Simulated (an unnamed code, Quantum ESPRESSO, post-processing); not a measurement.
Records of electronic-structure calculations.

```
Ga chain with one Cu atom in line: ballistic transmission
1.0
     7.50000    0.00000    0.00000
     0.00000    7.50000    0.00000
     0.00000    0.00000   27.78380
Ga Cu
10 1
Direct
  0.50000 0.50000 0.00000
  0.50000 0.50000 0.09178
  0.50000 0.50000 0.18356
  0.50000 0.50000 0.27534
  0.50000 0.50000 0.36712
  0.50000 0.50000 0.54110
  0.50000 0.50000 0.63288
  0.50000 0.50000 0.72466
  0.50000 0.50000 0.81644
  0.50000 0.50000 0.90822
  0.50000 0.50000 0.45411
# method: plane-wave DFT, LDA, GBRV ultrasoft pseudopotentials (and 3 further levels or steps)
# program: Quantum ESPRESSO 7.5, the unnamed code and post-processing
# settings of one run: cutoff 34 Ry, smearing, Marzari-Vanderbilt smearing, smearing width 0.01 Ry, SCF threshold 1.00e-7 Ry, gbrv-lda-1.5 potentials, 1×1×3 k-mesh, mpi ranks 4, pools 1, omp threads 1
# notes: pwcond’s lead, cut out of the junction cell, has fewer channels than the unnamed code’s near 1.3 eV, so its T is in doubt there. The geometry is as built, not relaxed, and the leads are short.
# conductance from T at the Fermi level, a cell (G₀ = 2e²/h): 2.03 G₀
# lead channels per spin: 3.00
# the same conductance by the unnamed code: 1.77 G₀
```

Wall times in the study that this comes from, which may hold more runs than are used here (LDA, Ga10Cu, 11 atoms), on shared hosts:

| program | run | k-mesh | cutoff | hardware | wall time |
| --- | --- | --- | --- | --- | --- |
| unnamed code | SCF and transmission | 1×1×4 | 420 eV | 4 threads of Arm Neoverse V2 | 33 s |

Each time is that of one step. Some steps read the files of earlier runs, which need not all be listed here.

[Logs are printed without paths, hosts, clocks, repeated set-up lines and the standing remarks that a program may print on its own settings, such as how far it seeks lower states.]

[Hosts, paths, dates, database ids (printed as entryN), source tags and the programs' standing remarks are cut or masked in the printed files.]

[Maps of the electrostatic potential energy from the unnamed code leave out the sawtooth potential of an applied field or a dipole correction, so their vacuum need not be flat; planar profiles and work functions include it.]
